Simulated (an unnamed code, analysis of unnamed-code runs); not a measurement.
**Vibrations at Mg_B in BP (F-43m)**

The cell holds 64 atoms: 31 B, 32 P and 1 Mg. Its edges and angles: a = 9.073 Å, b = 9.073 Å, c = 9.073 Å, α = 90.0°, β = 90.0°, γ = 90.0°. It derives from BP (space group F-43m). Nearest the centre at fractional (0.500, 0.500, 0.500): Mg57 at 0.01 Å, P46 at 2.27 Å, P53 at 2.27 Å, P8 at 2.27 Å, P31 at 2.27 Å, B44 at 3.27 Å, B59 at 3.27 Å, B42 at 3.27 Å. The cell carries charge −1.

| Item | Value |
| --- | --- |
| method | plane-wave PAW DFT, r2SCAN; finite-displacement force constants among the atoms nearest to a defect, the others at rest |
| program | unnamed code |
| settings | cutoff 500 eV, 1×1×1 k-mesh, smearing width 0.01 eV, host energy dense -458.344 eV/atom, host miss at planned k 0.108204 eV/atom, planned k 1x1x1 Gamma-centred, sites displaced 5, cell from the host's, relaxed in a run of its own |
| cost | 1 run, 71 s in all on 4 threads of Arm Neoverse V1, shared host (the runs of this entry) |
| notes | The cell carries charge −1 in a uniform background. One k-point samples the zone, so gaps and level spacings can miss the band edges. The program’s warnings: structure snapped to symmetry and xc grid below advised for finite displacements. Limits: harmonic modes at zero temperature, the far atoms held, one cell of 64 atoms sampled at the zone centre, and r2SCAN’s own bond lengths, which move frequencies by a few per cent. The run warns that the grid of the exchange–correlation energy is coarse for finite displacements. |
| atoms displaced | 5 |
| highest modes | 550 (3 modes), 456 (3 modes), 455 (2 modes), 442 (3 modes) cm⁻¹ |
| highest mode lies on | Mg57, share 0.53 |

The highest mode among the displaced atoms lies at 550 cm⁻¹, with a share of 0.53 on Mg57. No mode lies more than 3 % above the host's highest zone-centre mode (807 cm⁻¹, from a linear-response run of the host's unit cell, which may be at another functional or a lower cutoff, so it is good to some per cent); those near or below it would mix with host modes that the held atoms shut out, so they aren't local modes for certain.

[Hosts, paths, dates, database ids (printed as entryN), source tags and the programs' standing remarks are cut or masked in the printed files.]
